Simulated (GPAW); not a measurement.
Planning a run of GPAW 26.7.0 on YAs (honeycomb monolayer). The input:

```python
import json
import numpy as np
from gpaw.mpi import world
from gpaw.response.g0w0 import G0W0

gw = G0W0('full.gpw',
    filename='gw',
    kpts=[0, 6],
    bands=(6, 10),
    ecut=24,
    nbands=55,
    truncation='2D',
    integrate_gamma='sphere',
    q0_correction=True,
    frequencies={'type': 'nonlinear', 'domega0': 0.15, 'omega2': 15.0},
    eta=0.1,
    nblocksmax=True)
gw.calculate()
res = {mode: {k: v for k, v in r.items() if k != 'sigma_eskwn'}
       for mode, r in gw.all_results.items()}

if world.rank == 0:
    with open('result.json', 'w') as f:
        json.dump(res, f, default=lambda x: x.tolist())
```

```sh
mpirun -n 4 gpaw python run.py
```

The stored states that it reads are on a 6×6×1 mesh. The cell holds 2 atoms: 1 Y and 1 As. Its edges and angles: a = 4.605 Å, b = 4.605 Å, c = 11.400 Å, α = 90.0°, β = 90.0°, γ = 120.0°. Vacuum lies along c.

Q: How long will it take on 4 MPI ranks of Arm Neoverse V1, shared host, and how much memory?

It took 24 s; on shared hardware allow 12 s to 48 s. Peak host memory was 1.3 GiB.

The screening grows as filled bands × empty bands × pairs of k points, times the square of the screening basis for the matrix.

[Paths, hosts, dates, memory and timing lines, banners, echoed tables and standing remarks are left out of the program output.]

[Logs are printed without paths, hosts, clocks, repeated set-up lines and the standing remarks that a program may print on its own settings, such as how far it seeks lower states.]

[Runs of the session that timed out or met a known fault of the program may be left out.]

[Hosts, paths, dates, database ids (printed as entryN), source tags and the programs' standing remarks are cut or masked in the printed files.]
